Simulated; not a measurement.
# Re chain started as a strip of triangles: period, moment and channels by functional

Wanted: the relaxed geometry and the open channels of the Re chain started as a strip of triangles, by several methods.

Method: DFT PBE, plane waves, PAW; relaxation of a chain's period, in the first sound run; inputs show where later runs differ.

## (1) The structure

The cell holds 2 atoms: 2 Re. Its edges and angles: a = 9.000 Å, b = 7.500 Å, c = 2.955 Å, α = 90.0°, β = 90.0°, γ = 90.0°. Vacuum lies along a and b. The structure's axis is c.

## (2) Relaxation of atoms and period, level PBE, cutoff 420 eV

Band widths follow the bond lengths, so the chain is relaxed first. The atoms and the third cell vector are free; the box across stays fixed as vacuum. Moments are seeded so that a magnetic state can form if it lies lower. A Fermi-Dirac smearing is set since the result may be a metal. The pressure printed is a third of the stress's trace over the whole box, vacuum included; only the stress along the axis is relaxed.

File input.yaml:

```yaml
crystal:
  lattice:
    - [9.0, 0.0, 0.0]
    - [0.0, 7.5, 0.0]
    - [0.0, 0.0, 2.95507]
  atoms:
    - { symbol: Re, position: [0.359737778, 0.5, 0.0], spin: 2.0 }
    - { symbol: Re, position: [0.640262222, 0.5, 0.5], spin: 2.0 }
magnetization:
  spin_polarized: true
kpoints:
  mp_grid: { grid: [1, 1, 28] }
scf:
  occupations: { method: fermi_dirac, width: 0.05 }
hamiltonian:
  xc: pbe
relax:
  cell: { fix: [a, b, alpha, beta, gamma] }
  max_steps: 60
```

Run with:

```sh
$ dft run input.yaml --threads 4 --pin off --max-ram 8192MiB --backend cpu --events-out ev --progress --plain --runs-dir out
```

Numbers of over 12 decimals in the logs are rounded to 6 here.

The log of the run:

```text
Engine: dft, x86_64-unknown-linux-gnu
Pseudopotentials: kind: paw
Pseudopotential: Re, paw, valence charge 15, recommended cutoff 420 eV (normal), Re.paw
Functional definition: PBE
  parameter kappa = 0.804
  parameter beta = 0.066725
  exchange = pbe_x(kappa = kappa, mu = beta*pi^2/3)
  correlation = pbe_c(beta = beta)
Crystal: 2 atoms, lattice volume = 199.467 Å³
Basis set: ecut = 420 eV, 3871 PW (Γ), exchange–correlation on 128×108×40 points (8 copies of the dense FFT grid, shifted against one another)
Bands: 21, of which v1, the nominal top of the filled ones, is band 15 counted from 1 (14 counted from 0)
Symmetry: 8 space group operations
Space group: Pmma (ITA 51), of the structure as read, at distance tolerance 5.8e-5 Å
Magnetic group: BNS 51.289 (UNI 387), of the structure as read, at distance tolerance 5.8e-5 Å
k-points: 15 of 28
Non-local potential: Re, projectors of the file, l = 0: 3, l = 1: 2, l = 2: 2, l = 3: 1
PAW form: soft (Blöchl's): semilocal exchange-correlation on the pseudo side does not see the compensation charge
PAW one-centre angular grid: Re, 590 points (default); XC on 64 Gauss nodes
Initial density: superposition of atomic densities (neutral atoms: chi_scale 0, normalization atom)
Starting moments: Σ|m| = 4 μB on 2 of 2 sites
Initial wavefunctions: pseudopotential atomic-orbital guess
Functional: x = pbe(κ = 0.804, μ = 0.219515), c = pbe(β = 0.066725)
SCF iter   1: F=—  HF=-21725.751291 eV  |F-HF|=—  |Δ(HF+E_count)|=         —  Δρ=1.68e-2 (↑1.45e-2 ↓1.68e-2)  dr2=3.09e0  dr2_m=2.42e-1  M=3.780 μB ∫|m|=3.780 μB  β_m=0.30  ethr=3.10e-3  ⟨swp⟩=5.7  Hψ=2797  notcnv=0
Mixer restart at iter 1: flushing history
preconditioner: auto → LDOS  [metal: Δε(μ)=0.004 eV  Ē_g=3.372 eV  σ=0.050 eV  W_gap=0.02  n_scr=20 (ndim 8)  ℏωp=9.8 eV  f_vac=0.563  D(μ)=4.95/eV (n_scr^D=22)]
spin=Collinear: LDOS preconditioning applied to the charge; magnetization (m = ρ↑ − ρ↓) channel mixes plain (no charge-response kernel on spin).
SCF iter   2: F=—  HF=-21725.388192 eV  |F-HF|=—  |Δ(HF+E_count)|=   3.63e-1  Δρ=1.20e-2 (↑1.02e-2 ↓1.20e-2)  dr2=8.86e-1  dr2_m=1.47e-1  M=3.825 μB ∫|m|=3.826 μB  β_m=0.48  ethr=3.10e-3  ⟨swp⟩=2.1  Hψ=1239  notcnv=0  defer=2
SCF iter   3: F=—  HF=-21725.404347 eV  |F-HF|=—  |Δ(HF+E_count)|=   1.62e-2  Δρ=5.07e-3 (↑5.07e-3 ↓5.03e-3)  dr2=5.81e-2  dr2_m=3.24e-2  M=3.882 μB ∫|m|=3.890 μB  β_m=0.69  ethr=2.95e-3  ⟨swp⟩=2.1  Hψ=1005  notcnv=0  defer=2
SCF iter   4: F=—  HF=-21725.485423 eV  |F-HF|=—  |Δ(HF+E_count)|=         —  Δρ=2.26e-3 (↑2.26e-3 ↓1.91e-3)  dr2=9.56e-3  dr2_m=5.28e-3  M=4.071 μB ∫|m|=4.090 μB  β_m=0.69  ethr=1.94e-4  ⟨swp⟩=3.1  Hψ=1363  notcnv=0
Mixer restart at iter 4: flushing history
SCF iter   5: F=—  HF=-21725.492207 eV  |F-HF|=—  |Δ(HF+E_count)|=   6.78e-3  Δρ=1.47e-3 (↑1.47e-3 ↓1.18e-3)  dr2=4.17e-3  dr2_m=2.29e-3  M=4.142 μB ∫|m|=4.164 μB  β_m=0.79  ethr=3.19e-5  ⟨swp⟩=2.3  Hψ=1047  notcnv=0
SCF iter   6: F=—  HF=-21725.495762 eV  |F-HF|=—  |Δ(HF+E_count)|=   3.56e-3  Δρ=3.87e-4 (↑3.87e-4 ↓2.47e-4)  dr2=1.70e-3  dr2_m=7.15e-5  M=4.245 μB ∫|m|=4.271 μB  β_m=0.72  ethr=1.39e-5  ⟨swp⟩=2.6  Hψ=1230  notcnv=0
SCF iter   7: F=—  HF=-21725.495418 eV  |F-HF|=—  |Δ(HF+E_count)|=   3.44e-4  Δρ=2.06e-4 (↑1.61e-4 ↓2.06e-4)  dr2=7.38e-5  dr2_m=3.68e-5  M=4.260 μB ∫|m|=4.287 μB  β_m=0.86  ethr=5.67e-6  ⟨swp⟩=2.1  Hψ=977  notcnv=0
SCF iter   8: F=—  HF=-21725.495478 eV  |F-HF|=—  |Δ(HF+E_count)|=   6.04e-5  Δρ=9.48e-5 (↑9.48e-5 ↓7.54e-5)  dr2=1.48e-5  dr2_m=1.06e-5  M=4.255 μB ∫|m|=4.282 μB  β_m=0.80  ethr=2.46e-7  ⟨swp⟩=2.0  Hψ=1023  notcnv=0
SCF iter   9: F=—  HF=-21725.495486 eV  |F-HF|=—  |Δ(HF+E_count)|=   7.92e-6  Δρ=3.35e-5 (↑3.35e-5 ↓2.91e-5)  dr2=8.03e-7  dr2_m=1.58e-6  M=4.260 μB ∫|m|=4.288 μB  β_m=0.90  ethr=4.93e-8  ⟨swp⟩=2.2  Hψ=895  notcnv=0
SCF iter  10: F=—  HF=-21725.495489 eV  |F-HF|=—  |Δ(HF+E_count)|=   2.85e-6  Δρ=1.16e-5 (↑1.16e-5 ↓1.09e-5)  dr2=1.11e-7  dr2_m=1.98e-7  M=4.263 μB ∫|m|=4.291 μB  β_m=0.95  ethr=2.68e-9  ⟨swp⟩=2.4  Hψ=1110  notcnv=0
SCF iter  11: F=—  HF=-21725.495490 eV  |F-HF|=—  |Δ(HF+E_count)|=   5.81e-7  Δρ=4.53e-6 (↑4.53e-6 ↓3.77e-6)  dr2=1.84e-8  dr2_m=2.69e-8  M=4.265 μB ∫|m|=4.293 μB  β_m=0.98  ethr=3.70e-10  ⟨swp⟩=3.0  Hψ=1283  notcnv=0
SCF iter  12: F=-21725.495490 eV  HF=-21725.495490 eV  |F-HF|=7.42e-10  |Δ(HF+E_count)|=   2.02e-8  Δρ=6.97e-7 (↑6.97e-7 ↓3.70e-7)  dr2=1.72e-9  dr2_m=2.49e-10  M=4.266 μB ∫|m|=4.294 μB  ethr=6.12e-11  ⟨swp⟩=1.6  Hψ=2129  notcnv=0
SCF 1 converged in 12 iterations: F = -21725.495490 eV  dr2 = 1.72e-9
  greatest PAW one-centre occupation: 1.000 electrons in one spin orbital (limit 2), on the Re atom at site 1 (counted from 0), in its partial waves of l = 0
relax step   1: F+E_penalty+E_count = -21725.49548974 eV  Δ(F+E_penalty+E_count) = +0.000e0 eV  max|allowed force component| = 3.435e0 eV/Å  Δτ_max = 0.0000 Å  P = -6.712 GPa  Ω = 199.467 Å³  fix = [a, b, alpha, beta, gamma]  reactions: a -6.769, b -0.120 GPa  (12 SCF iters, dr2 threshold 1.00e-7 eV, accepted)
Crystal: 2 atoms, lattice volume = 192.574 Å³
Basis set: ecut = 420 eV, 3771 PW (Γ), exchange–correlation on 128×108×40 points (8 copies of the dense FFT grid, shifted against one another)
Initial density: handed on by an earlier stage of this run
Starting moments: Σ|m| = 4 μB on 2 of 2 sites; this step starts from the density that it was given
Initial wavefunctions: those handed on with the density
iter 1 solved again at ethr=2.31e-3 eV; its pass at ethr=3.10e-3 eV (dr2=6.93e-1 eV) is discarded
SCF iter   1: F=—  HF=-21727.555259 eV  |F-HF|=—  |Δ(HF+E_count)|=         —  Δρ=1.99e-2 (↑1.99e-2 ↓1.65e-2)  dr2=7.05e-1  dr2_m=4.68e-1  M=2.770 μB ∫|m|=2.812 μB  β_m=0.30  ethr=2.31e-3  ⟨swp⟩=1.0  Hψ=3735  notcnv=0
preconditioner: auto → LDOS  [metal: Δε(μ)=0.038 eV  Ē_g=3.933 eV  σ=0.050 eV  W_gap=0.19  n_scr=20 (ndim 8)  ℏωp=10.0 eV  f_vac=0.611  D(μ)=3.01/eV (n_scr^D=16)]
spin=Collinear: LDOS preconditioning applied to the charge; magnetization (m = ρ↑ − ρ↓) channel mixes plain (no charge-response kernel on spin).
SCF iter   2: F=—  HF=-21727.453804 eV  |F-HF|=—  |Δ(HF+E_count)|=   1.01e-1  Δρ=1.39e-2 (↑1.39e-2 ↓1.10e-2)  dr2=1.49e-1  dr2_m=2.32e-1  M=2.795 μB ∫|m|=2.832 μB  β_m=0.51  ethr=2.31e-3  ⟨swp⟩=2.5  Hψ=954  notcnv=0
SCF iter   3: F=—  HF=-21727.461196 eV  |F-HF|=—  |Δ(HF+E_count)|=   7.39e-3  Δρ=4.05e-3 (↑4.05e-3 ↓3.50e-3)  dr2=1.00e-2  dr2_m=2.25e-2  M=2.732 μB ∫|m|=2.762 μB  β_m=0.61  ethr=4.96e-4  ⟨swp⟩=2.4  Hψ=1136  notcnv=0
[...]
relax step   4: F+E_penalty+E_count = -21728.27502608 eV  Δ(F+E_penalty+E_count) = -2.946e-1 eV  max|allowed force component| = 3.723e-1 eV/Å  Δτ_max = 0.0237 Å  P = +2.051 GPa  Ω = 194.629 Å³  energy of the carried Pulay correction = +5.747e-4 eV  fix = [a, b, alpha, beta, gamma]  reactions: a +0.734, b -0.268 GPa  (7 SCF iters, dr2 threshold 2.00e-7 eV, accepted)
[...]
relax step   5: F+E_penalty+E_count = -21728.44642292 eV  Δ(F+E_penalty+E_count) = -1.714e-1 eV  max|allowed force component| = 1.872e0 eV/Å  Δτ_max = 0.0548 Å  P = +2.170 GPa  Ω = 204.357 Å³  energy of the carried Pulay correction = -5.669e-4 eV  fix = [a, b, alpha, beta, gamma]  reactions: a +2.549, b -0.272 GPa  (9 SCF iters, dr2 threshold 2.00e-7 eV, accepted)
[...]
relax step   6: F+E_penalty+E_count = -21728.55692769 eV  Δ(F+E_penalty+E_count) = -1.105e-1 eV  max|allowed force component| = 2.153e-1 eV/Å  Δτ_max = 0.0017 Å  P = -0.135 GPa  Ω = 213.284 Å³  energy of the carried Pulay correction = -1.567e-3 eV  fix = [a, b, alpha, beta, gamma]  reactions: a -0.054, b -0.269 GPa  (8 SCF iters, dr2 threshold 2.00e-7 eV, accepted)
[...]
relax step   7: F+E_penalty+E_count = -21728.55763228 eV  Δ(F+E_penalty+E_count) = -7.046e-4 eV  max|allowed force component| = 4.945e-2 eV/Å  Δτ_max = 0.0066 Å  P = -0.009 GPa  Ω = 214.197 Å³  energy of the carried Pulay correction = -1.667e-3 eV  fix = [a, b, alpha, beta, gamma]  reactions: a +0.257, b -0.268 GPa  (8 SCF iters, dr2 threshold 2.00e-7 eV, accepted)
[...]
relax step   8: F+E_penalty+E_count = -21728.55777117 eV  Δ(F+E_penalty+E_count) = -1.389e-4 eV  max|allowed force component| = 5.892e-4 eV/Å  Δτ_max = 0.0018 Å  P = -0.020 GPa  Ω = 213.830 Å³  energy of the carried Pulay correction = -1.627e-3 eV  fix = [a, b, alpha, beta, gamma]  reactions: a +0.200, b -0.268 GPa  (7 SCF iters, dr2 threshold 1.53e-7 eV, accepted)
Basis set: ecut = 420 eV, 4217 PW (Γ), exchange–correlation on 128×108×48 points (8 copies of the dense FFT grid, shifted against one another)
Initial wavefunctions: pseudopotential atomic-orbital guess (no wavefunctions were taken with the density)
iter 1 solved again at ethr=3.16e-7 eV; its pass at ethr=3.10e-3 eV (dr2=9.48e-5 eV) is discarded
SCF iter   1: F=—  HF=-21728.559955 eV  |F-HF|=—  |Δ(HF+E_count)|=         —  Δρ=5.53e-5 (↑5.53e-5 ↓5.45e-5)  dr2=3.64e-6  dr2_m=1.84e-8  M=0.974 μB ∫|m|=0.983 μB  β_m=0.65  ethr=3.16e-7  ⟨swp⟩=3.6  Hψ=4872  notcnv=0
preconditioner: auto → LDOS  [metal: Δε(μ)=0.024 eV  Ē_g=4.570 eV  σ=0.050 eV  W_gap=0.12  n_scr=10 (ndim 8)  ℏωp=9.5 eV  f_vac=0.630  D(μ)=2.89/eV (n_scr^D=10)]
spin=Collinear: LDOS preconditioning applied to the charge; magnetization (m = ρ↑ − ρ↓) channel mixes plain (no charge-response kernel on spin).
SCF iter   2: F=—  HF=-21728.560009 eV  |F-HF|=—  |Δ(HF+E_count)|=   5.40e-5  Δρ=1.84e-5 (↑1.84e-5 ↓1.80e-5)  dr2=5.34e-7  dr2_m=2.49e-9  M=0.974 μB ∫|m|=0.983 μB  β_m=0.57  ethr=1.21e-8  ⟨swp⟩=2.4  Hψ=1137  notcnv=0
SCF iter   3: F=—  HF=-21728.560021 eV  |F-HF|=—  |Δ(HF+E_count)|=   1.11e-5  Δρ=4.59e-6 (↑4.41e-6 ↓4.59e-6)  dr2=1.19e-7  dr2_m=2.88e-10  M=0.974 μB ∫|m|=0.982 μB  β_m=0.67  ethr=1.78e-9  ⟨swp⟩=2.1  Hψ=887  notcnv=0
SCF iter   4: F=—  HF=-21728.560021 eV  |F-HF|=—  |Δ(HF+E_count)|=   7.77e-7  Δρ=1.58e-6 (↑1.24e-6 ↓1.58e-6)  dr2=2.04e-8  dr2_m=3.22e-10  M=0.974 μB ∫|m|=0.982 μB  β_m=0.72  ethr=3.97e-10  ⟨swp⟩=2.0  Hψ=797  notcnv=0
SCF iter   5: F=—  HF=-21728.560021 eV  |F-HF|=—  |Δ(HF+E_count)|=   4.21e-9  Δρ=5.61e-7 (↑3.01e-7 ↓5.61e-7)  dr2=2.79e-9  dr2_m=1.42e-10  M=0.974 μB ∫|m|=0.982 μB  β_m=0.83  ethr=6.79e-11  ⟨swp⟩=2.0  Hψ=854  notcnv=0
SCF iter   6: F=—  HF=-21728.560021 eV  |F-HF|=—  |Δ(HF+E_count)|=   2.55e-9  Δρ=2.24e-7 (↑2.24e-7 ↓1.75e-7)  dr2=2.48e-10  dr2_m=1.80e-11  M=0.974 μB ∫|m|=0.982 μB  β_m=0.76  ethr=9.29e-12  ⟨swp⟩=2.0  Hψ=858  notcnv=0
SCF iter   7: F=—  HF=-21728.560029 eV  |F-HF|=—  |Δ(HF+E_count)|=   8.16e-6  Δρ=1.35e-7 (↑1.35e-7 ↓8.87e-8)  dr2=2.87e-10  dr2_m=7.32e-12  M=0.974 μB ∫|m|=0.982 μB  β_m=0.76  ethr=1.00e-12  ⟨swp⟩=4.0  Hψ=1364  notcnv=0
SCF iter   8: F=—  HF=-21728.560029 eV  |F-HF|=—  |Δ(HF+E_count)|=   5.13e-9  Δρ=7.91e-8 (↑7.91e-8 ↓5.34e-8)  dr2=9.09e-11  dr2_m=3.87e-12  M=0.974 μB ∫|m|=0.982 μB  β_m=0.88  ethr=1.00e-12  ⟨swp⟩=2.6  Hψ=827  notcnv=0
SCF iter   9: F=-21728.560029 eV  HF=-21728.560029 eV  |F-HF|=9.09e-11  |Δ(HF+E_count)|=   4.39e-9  Δρ=1.26e-8 (↑1.21e-8 ↓1.26e-8)  dr2=1.91e-12  dr2_m=1.42e-13  M=0.974 μB ∫|m|=0.982 μB  ethr=1.00e-12  ⟨swp⟩=4.8  Hψ=2802  notcnv=0
SCF 9 converged in 9 iterations: F = -21728.560029 eV  dr2 = 1.91e-12
relax step   9: F+E_penalty+E_count = -21728.56002946 eV  Δ(F+E_penalty+E_count) = -2.258e-3 eV  max|allowed force component| = 1.975e-3 eV/Å  Δτ_max = 0.0000 Å  P = -0.012 GPa  Ω = 213.830 Å³  fix = [a, b, alpha, beta, gamma]  reactions: a +0.205, b -0.264 GPa  stress off target by 2.27e-2 GPa on what of the cell is left free  SCF on the basis re-selected at this cell (its energy is not comparable with the rows above)  (9 SCF iters)
basis re-selected at this cell: Δ(F+E_penalty+E_count) = -2.258e-3 eV, ΔP = +0.008 GPa vs the last step (what re-selecting the basis moved, of the pressure what is left beyond the Pulay correction that the steps carried, after the strain that the cell walked since its last selection, with what the two solves' SCF thresholds leave and, on support functions, any second-order correction that the steps lacked; it is no measure of the basis error at this ecutwfc). The dense FFT grid was sized anew with the basis: this SCF ran on 64×54×24 points, the steps before it on 64×54×20, so part of this shift can come from that change (see relax.cell in the input reference). [rest of the remark cut]
SCF converged after 9 iterations
Magnetization: 0.9739 μB (15.4870 up, 14.5130 down)
Absolute magnetization: 0.9830 μB (∫|ρ↑−ρ↓|, with the PAW one-centre terms)
Spin contamination: 0.0156 ħ² per cell (⟨S²⟩ above its minimum at these occupations)
Per-site moments (μB) at R_I (Å): [(0.215766, 0.922608), (0.215766, 0.922608)]
Free energy (F): -21728.560029 eV
Harris-Foulkes:  -21728.560029 eV  (|F-HF|=9.09e-11)
Internal energy: -21728.535903 eV  (E = F + TS)
E sigma→0 (E₀):  -21728.547966 eV
Entropy (-TS):   -0.024127 eV (-12.063 meV/atom)
Fermi energy:    -0.085796 eV
--- Per-component energies (eV) ---
  E_band       = -871.309249
  E_kinetic    = 1071.649882
  E_local      = -7899.697231  (includes V_loc(G=0)·N_el)
  E_nonlocal   = 109.131502
  E_hartree    = 3367.043409
  E_xc         = -798.339506
  E_vxc        = -595.289991  (∫ρ·V_xc dr)
  E_paw        = -17321.292501  (= ΣΔE_a)
  E_vpaw       = -291.190155  (= ΣTr[D̂ρ^β])
  E_aug_tail   = -0.000149  (compensation charges beyond the density's cutoff)
  E_ewald      = -257.031310
  E_smearing   = -0.024127  (= −TS)
  E_closure    = -0.000000  (closes the sum)
  Σ components = -21728.560029   (vs F -21728.560029, Δ=0.00e0)
--- Forces (eV/Å), atoms counted from 1 ---
  atom   1  Re     0.00197521     0.00000000     0.00000000
  atom   2  Re    -0.00197521     0.00000000     0.00000000
  max |Σ_I F_I| component: 4.34e-19 eV/Å
--- Stress (GPa, compression-positive) ---
        0.204518       0.000000       0.000000
        0.000000      -0.264306       0.000000
        0.000000       0.000000       0.022671
  P = ⅓ Tr σ = -0.0124 GPa (-0.124 kbar)
--- Relaxed structure (8 steps of the walk, 8 accepted, 1 SCFs on fresh bases) ---
  F+E_penalty+E_count = -21728.56002946 eV   max|allowed force component| = 1.975e-3 eV/Å   (the final SCF, on the basis selected at the relaxed cell)
  cell:  # Å, volume = 213.8301 Å³
    - [9.0, 0.0, 0.0]
    - [0.0, 7.5, 0.0]
    - [0.0, 0.0, 3.167854]
  atoms:
    - { symbol: Re, position: [0.412270, 0.5, 0.0] }
    - { symbol: Re, position: [0.587730, 0.5, 0.500000] }
```

It took 11 s on 4 threads of AMD EPYC 9R45, shared host; peak memory 0.61 GiB.

The steps of the relaxation:

| step | energy less that of the first step (eV) | largest force component (eV/Å) | pressure (GPa) | volume (Å³) |
| --- | --- | --- | --- | --- |
| 1 | 0.0000 | 3.4352 | -6.71 | 199.47 |
| 2 | -1.9783 | 2.9063 | -5.30 | 192.57 |
| 3 | -2.4849 | 1.0004 | 3.12 | 187.46 |
| 4 | -2.7795 | 0.3723 | 2.05 | 194.63 |
| 5 | -2.9509 | 1.8720 | 2.17 | 204.36 |
| 6 | -3.0614 | 0.2153 | -0.13 | 213.28 |
| 7 | -3.0621 | 0.0495 | -0.01 | 214.20 |
| 8 | -3.0623 | 0.0006 | -0.02 | 213.83 |
| 9* | -3.0645 | 0.0020 | -0.01 | 213.83 |

Relaxation steps marked * repeat the geometry before them on a plane-wave basis chosen anew for their cell, so energy and pressure can jump there.

Forces are held to the 8 operations that the run works with; a distortion that breaks them can't arise in this run.

```csv
cell as run,before,after,change
c (Å),2.955,3.168,+7.2 %
```

The atoms that moved most (Å, along periodic axes as changes of fractional coordinates times the final cell, across vacuum about the mean position):

```
atom      dx     dy     dz  length
 Re1   0.473  0.000  0.000   0.473
 Re2  -0.473  0.000  0.000   0.473
```

The relaxed structure:

```cif
data_structure
_symmetry_space_group_name_H-M 'P 1'
_symmetry_Int_Tables_number 1
_cell_length_a 9.0000
_cell_length_b 7.5000
_cell_length_c 3.1679
_cell_angle_alpha 90.000
_cell_angle_beta 90.000
_cell_angle_gamma 90.000
_cell_volume 213.83
loop_
_atom_site_label
_atom_site_type_symbol
_atom_site_fract_x
_atom_site_fract_y
_atom_site_fract_z
_atom_site_occupancy
Re1 Re 0.41227 0.50000 0.00000 1
Re2 Re 0.58773 0.50000 0.50000 1
```

Numbers from this step:

| Quantity | Value |
| --- | --- |
| energy at zero smearing | -21728.5480 eV |
| total moment | 0.9739 μB |
| absolute moment | 0.9830 μB |
| cell length along the wire | 3.168 Å |

Site moment by atom:

```csv
atom,site moment (μB)
Re1,0.216
Re2,0.216
```

The cell's length comes to 3.168 Å with an absolute moment of 0.98 μB a cell.

(Continued in part 2 of 4.)

[Logs are printed without paths, hosts, clocks, repeated set-up lines and the standing remarks that a program may print on its own settings, such as how far it seeks lower states.]

[Hosts, paths, dates, database ids (printed as entryN), source tags and the programs' standing remarks are cut or masked in the printed files.]
